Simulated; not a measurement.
## AlH3 (model cell, started as ReO3 type): a soft mode frozen in

Aim: this structure of AlH3 (model cell, started as ReO3 type) is to be tested for unstable modes, and one is followed downhill.

Method: DFT PBEsol, scalar-relativistic, plane waves, PAW.

This is a report of a sequence of runs, with most program output left out.

The structure was built from a prototype and need not be the compound's stable phase.

## Step 1: Set-up

It takes space group Pm-3m (No. 221, cubic). The conventional cell has a = 3.412 Å, b = 3.412 Å, c = 3.412 Å, α = 90.00°, β = 90.00°, γ = 90.00°. Nearest to Al lie 6 H at 1.71 Å. Nearest to H lie 2 Al at 1.71 Å. Farther neighbours are not listed.

## Step 2: Phonons on a q mesh

The cell comes from relaxations at this level that are not shown. Stability and thermal properties need the whole zone. Linear response on a 4×4×4 q mesh gives force constants as far as a supercell of that size would, and the tensors from the zone-centre run are typed in so that the long-range dipole term is interpolated apart.

Input file input.yaml:

```yaml
crystal:
  lattice:
    - [3.4120061138, 0.0, 0.0]
    - [0.0, 3.4120061138, 0.0]
    - [0.0, 0.0, 3.4120061138]
  atoms:
    - { symbol: Al, position: [0.0, 0.0, 0.0] }
    - { symbol: H, position: [0.5, 0.0, 0.0] }
    - { symbol: H, position: [0.0, 0.5, 0.0] }
    - { symbol: H, position: [0.0, 0.0, 0.5] }
kpoints:
  mp_grid: { grid: [12, 12, 12] }
hamiltonian:
  xc: pbesol
scf:
  occupations: { method: fixed }
output:
  eigenvalues: true
phonons:
  method: dfpt
  qmesh: [4, 4, 4]
  temperatures: { t_max: 1000, t_step: 50 }
  qpath:
    path:
      - [[0.0, 0.0, 0.0], [0.0, 0.5, 0.0], [0.5, 0.5, 0.0], [0.0, 0.0, 0.0], [0.5, 0.5, 0.5], [0.0, 0.5, 0.0]]
      - [[0.5, 0.5, 0.5], [0.5, 0.5, 0.0]]
    npoints: 10
  non_analytic_term:
    high_frequency_dielectric_tensor: [[4.0558, 0.0, 0.0], [0.0, 4.0558, 0.0], [0.0, 0.0, 4.0558]]
    born_effective_charges:
      - { species: Al, tensor: [[2.795, 0.0, 0.0], [0.0, 2.795, 0.0], [0.0, 0.0, 2.795]] }
      - { species: H, tensor: [[-1.6177, 0.0, 0.0], [0.0, -0.5887, 0.0], [0.0, 0.0, -0.5887]] }
      - { species: H, tensor: [[-0.5887, 0.0, 0.0], [0.0, -1.6177, 0.0], [0.0, 0.0, -0.5887]] }
      - { species: H, tensor: [[-0.5887, 0.0, 0.0], [0.0, -0.5887, 0.0], [0.0, 0.0, -1.6177]] }
    source: "zone-centre run at this cell"
```

Launch:

```console
$ dft run input.yaml --threads 4 --pin off --max-ram 7168MiB --backend cpu --events-out ev --progress --plain --runs-dir out
```

Elapsed: 91 s, on 4 threads of Arm Neoverse V2, shared host; peak memory 1.2 GiB.

Numbers from this step:

```
gap on the k-mesh                                       : 0.4982 eV
volume per atom                                         : 9.930 Å³
sum-rule residual before enforcement                    : 8.01e-5 eV/Å²
lowest frequency on the path                            : -314.7 cm⁻¹
point group                                             : m-3m
highest frequency on the path or at a solved wavevector : 2152 cm⁻¹
highest optical mode at the zone centre (no LO-TO term) : 1864 cm⁻¹
lowest optical zone-centre mode                         : 492.3 cm⁻¹
lowest mode on the q mesh (acoustic modes at Γ apart)   : -314.7 cm⁻¹
```

Frequencies (cm⁻¹) solved at each irreducible wavevector; negative means imaginary. Frequencies by wavevector, by row:

```
q in reciprocal lattice units  star  mode 1  mode 2  mode 3  mode 4  mode 10  mode 11  mode 12
                        0 0 0     1       0       0       0   492.3     1864     1864     1864
                     0 0 0.25     6   103.3   103.3     248   516.3     1867     1867     2048
                     0 0 -0.5     3   139.9   139.9   353.8     538     1871     1871     2036
                  0 0.25 0.25    12   139.7   219.2   281.8     403     1759     1871     2081
                  0 0.25 -0.5    12   163.3   242.4   287.7   397.4     1705     1874     2085
                  0 -0.5 -0.5     3  -314.2   180.3   378.4   378.4     1515     1878     2100
               0.25 0.25 0.25     8     227     227     322   354.8     1761     1761     2111
               0.25 0.25 -0.5    12   222.1   247.5   253.1   322.9     1686     1763     2120
               0.25 -0.5 -0.5     6  -314.6     233     233   324.6     1552     1745     2135
               -0.5 -0.5 -0.5     1  -314.7  -314.7  -314.7   430.9     1584     1584     2152
```

Interpolated from a 4×4×4 q mesh, with the LO-TO term (at Γ the limit along the path; where Γ stands inside the path, tables give the limit on arrival). The phonon branches at the labelled points (cm⁻¹):

```
    point  branch 1  branch 2  branch 3  branch 4  branch 9  branch 10  branch 11  branch 12
        Γ         0         0         0       492       757       1864       1864       2058
  halfway       103       103       248       516       762       1867       1867       2048
        X       140       140       354       538       768       1871       1871       2036
  halfway       163       242       288       397       796       1705       1874       2085
        M      -314       180       378       378       824       1515       1878       2100
  halfway       140       219       282       403       780       1759       1871       2081
        Γ         0         0         0       492       757       1864       1864       2058
  halfway       227       227       322       355       788       1761       1761       2111
        R      -315      -315      -315       431       815       1584       1584       2152
  halfway       222       248       253       323       801       1686       1763       2120
        X       140       140       354       538       768       1871       1871       2036
jump to R      -315      -315      -315       431       815       1584       1584       2152
  halfway      -315       233       233       325       820       1552       1745       2135
        M      -314       180       378       378       824       1515       1878       2100
```

Symmetry leaves 10 wavevectors to solve. The lowest mode among them, the acoustic zeros apart, lies at q = (-0.5, -0.5, -0.5) and is imaginary, 314.7i cm⁻¹, so the energy falls along it.

## Step 3: The mode frozen in, largest atomic shift 0 Å

The mode followed lies at q = (-0.5, -0.5, -0.5) with frequency 314.7i cm⁻¹ and is 3-fold degenerate, the softest among the wavevectors solved. At small amplitude the distorted cell has space group no. 140 by a symmetry search on the positions. The undistorted cell that holds it gives the zero of energy on the same k mesh.

System of this step: AlH3 (model cell, started as ReO3 type). It takes space group Pm-3m (No. 221, cubic). The conventional cell has a = 3.412 Å, b = 3.412 Å, c = 3.412 Å, α = 90.00°, β = 90.00°, γ = 90.00°. Al has 6 H at 1.71 Å nearest. Nearest to H lie 2 Al at 1.71 Å. Farther neighbours are not listed.

Input file input.yaml:

```yaml
crystal:
  lattice:
    - [3.4120061138, 3.4120061138, 0.0]
    - [3.4120061138, 0.0, 3.4120061138]
    - [3.4120061138, 0.0, -3.4120061138]
  atoms:
    - { symbol: Al, position: [0.0, 0.0, 0.0] }
    - { symbol: Al, position: [0.0, 0.5, 0.5] }
    - { symbol: H, position: [0.0, 0.25, 0.25] }
    - { symbol: H, position: [0.0, 0.75, 0.75] }
    - { symbol: H, position: [0.5, 0.25, 0.25] }
    - { symbol: H, position: [0.5, 0.75, 0.75] }
    - { symbol: H, position: [0.0, 0.25, 0.75] }
    - { symbol: H, position: [0.0, 0.75, 0.25] }
kpoints:
  mp_grid: { grid: [10, 10, 10] }
hamiltonian:
  xc: pbesol
scf:
  occupations: { method: gaussian, width: 0.02 }
output:
  forces: true
  stress: true
  eigenvalues: true
```

It took 0.74 s on 4 threads; peak memory 0.35 GiB; 2.5 s of CPU time.

This step gave:

* pressure: -9.96e-4 GPa
* gap on the k-mesh: 0.4981 eV
* energy from the undistorted cell: 0 meV/atom

At this level the gap is 0.50 eV on the k-mesh of the self-consistent run, which can miss the band edges.

## Step 4: The mode frozen in, largest atomic shift 0.32 Å

The atoms are moved along the unstable eigenvector, the largest shift by 0.32 Å, with the cell fixed.

input.yaml, the sections that differ from step 3:

```yaml
crystal:
  lattice:
    - [3.4120061138, 3.4120061138, 0.0]
    - [3.4120061138, 0.0, 3.4120061138]
    - [3.4120061138, 0.0, -3.4120061138]
  atoms:
    - { symbol: Al, position: [0.0, 0.0, 0.0] }
    - { symbol: Al, position: [0.0, 0.5, 0.5] }
    - { symbol: H, position: [0.0, 0.25, 0.25] }
    - { symbol: H, position: [0.0, 0.75, 0.75] }
    - { symbol: H, position: [0.5, 0.2968932337, 0.2031067663] }
    - { symbol: H, position: [0.5, 0.7031067663, 0.7968932337] }
    - { symbol: H, position: [0.0937864674, 0.2031067663, 0.7031067663] }
    - { symbol: H, position: [-0.0937864674, 0.7968932337, 0.2968932337] }
# kpoints, hamiltonian, scf, output: as in step 3
```

The job ended after 1.4 s (4 threads; peak memory 0.41 GiB).

This step gave:

* pressure: -1.844 GPa
* gap on the k-mesh: 0.4499 eV
* energy from the undistorted cell: -5.053 meV/atom

The energy, extrapolated to zero smearing, is -5.05 meV/atom against the undistorted cell.

The run ends at a pressure of -1.84 GPa, with forces up to 0.011 eV/Å.

## Step 5: Energy along the mode, all amplitudes (two of the runs are shown above)

An imaginary frequency means negative curvature, so the energy should fall and then rise again as anharmonic terms take over.

Numbers from this step:

| Item | Value |
| --- | --- |
| depth at the lowest point sampled | 5.053 meV/atom |
| largest atomic shift at that point | 0.32 Å |

The energy from the parent by largest atomic shift:

```
largest atomic shift (Å)  energy from the parent (meV/atom)
                   0.000                                  0
                   0.040                             -0.146
                   0.080                              -0.57
                   0.140                              -1.64
                   0.220                              -3.45
                   0.320                              -5.05
                   0.450                              -2.25
                   0.600                               15.6
```

Displacement at unit largest shift by atom:

```
atom  x (Å)  y (Å)  z (Å)  size
 Al1   0.00   0.00   0.00  0.00
 Al2   0.00   0.00   0.00  0.00
  H3   0.00   0.00   0.00  0.00
  H4   0.00   0.00   0.00  0.00
  H5   0.00   0.00   1.00  1.00
  H6   0.00   0.00  -1.00  1.00
  H7   0.00   1.00   0.00  1.00
  H8   0.00  -1.00   0.00  1.00
```

The lowest of the steps tried is at 0.32 Å, 5.05 meV/atom below the parent; the bottom of the well need not coincide with a step.

## Step 6: Relaxing from the distorted cell

Starting from the lowest point found, all atoms and the cell are let go, so that strain and other modes of the same symmetry can join in.

input.yaml: that of step 4 with these lines changed.

```diff
@@ -19,3 +19,3 @@
 scf:
-  occupations: { method: gaussian, width: 0.02 }
+  occupations: { method: fixed }
 output:
@@ -24 +24,6 @@
   eigenvalues: true
+relax:
+  adjacent_minimum: "off"
+  f_tol: 0.002
+  max_steps: 120
+  cell: { stress_tol: 0.03 }
```

Run time: 13 s. Hardware: 4 threads; peak memory 0.43 GiB.

Step by step:

```
step  energy less that of the first step (eV)  largest force component (eV/Å)  pressure (GPa)  volume (Å³)
   1                                   0.0000                          0.0110           -1.84        79.44
   2                                  -0.0347                          0.0478           -0.46        76.92
   3                                  -0.0565                          0.0559            0.13        73.22
   4                                  -0.0590                          0.0232            0.02        74.68
   5                                  -0.0605                          0.0033           -0.02        74.36
   6                                  -0.0607                          0.0014            0.02        74.24
  7*                                  -0.0567                          0.0015           -0.04        74.24
   8                                  -0.0568                          0.0001            0.00        74.14
  9*                                  -0.0567                          0.0001            0.00        74.14
```

Relaxation steps marked * repeat the geometry before them on a plane-wave basis chosen anew for their cell, so energy and pressure can jump there.

The run keeps the 16 symmetry operations that it works with, so distortions that break them were not tested.

```
conventional cell, symmetrised  before  after  change
                         a (Å)   4.825  4.654  -3.6 %
                         b (Å)   4.825  4.654  -3.6 %
                         c (Å)   6.824  6.846  +0.3 %
              volume (Å³/atom)    9.93   9.27  -6.7 %
```

The atoms that moved most (Å, as changes of fractional coordinates times the final cell):

```
atom     dx      dy      dz  length
  H6  0.000   0.000  -0.169   0.169
  H7  0.000   0.169   0.000   0.169
  H8  0.000  -0.169   0.000   0.169
  H5  0.000   0.000   0.169   0.169
```

Numbers from this step:

```
pressure          : -0.001273 GPa
gap on the k-mesh : 0.7009 eV
volume per atom   : 9.267 Å³
```

The distorted start has space group I4/mcm; the relaxation ends in I4/mcm.

## Step 7: The new phase in its own primitive cell

The relaxed structure is symmetrised, reduced to its primitive cell and relaxed tightly, as its phonons need.

Input file input.yaml:

```yaml
crystal:
  lattice:
    - [-2.3269265238, 2.3269265238, 3.4230063558]
    - [2.3269265238, -2.3269265238, 3.4230063558]
    - [2.3269265238, 2.3269265238, -3.4230063558]
  atoms:
    - { symbol: Al, position: [0.0, 0.0, 0.0] }
    - { symbol: Al, position: [0.5, 0.5, 0.0] }
    - { symbol: H, position: [0.25, 0.25, 0.0] }
    - { symbol: H, position: [0.75, 0.75, 0.0] }
    - { symbol: H, position: [0.1774392978, 0.3225607022, 0.5] }
    - { symbol: H, position: [0.8225607022, 0.6774392978, 0.5] }
    - { symbol: H, position: [0.6774392978, 0.1774392978, 0.8548785956] }
    - { symbol: H, position: [0.3225607022, 0.8225607022, 0.1451214044] }
kpoints:
  mp_grid: { grid: [8, 8, 8] }
hamiltonian:
  xc: pbesol
scf:
  occupations: { method: fixed }
output:
  forces: true
  stress: true
  eigenvalues: true
relax:
  adjacent_minimum: "off"
  f_tol: 0.001
  max_steps: 60
  cell: { stress_tol: 0.01 }
```

Run time: 1.8 s. Hardware: 4 threads; peak memory 0.37 GiB; 6.6 s of CPU time.

Little changed from the start: no atom moved by 0.005 Å and no cell edge by 0.1 %.

Numbers from this step:

```yaml
pressure: -0.001293 GPa
direct_gap_on_mesh: 1.493 eV
```

The largest force component left is 0.053 meV/Å and the pressure is -0.001 GPa, within the tolerances set. The cell now holds 9.27 Å³/atom.

(Continued in part 2 of 2.)

[Logs are printed without paths, hosts, clocks, repeated set-up lines and the standing remarks that a program may print on its own settings, such as how far it seeks lower states.]

[Hosts, paths, dates, database ids (printed as entryN), source tags and the programs' standing remarks are cut or masked in the printed files.]
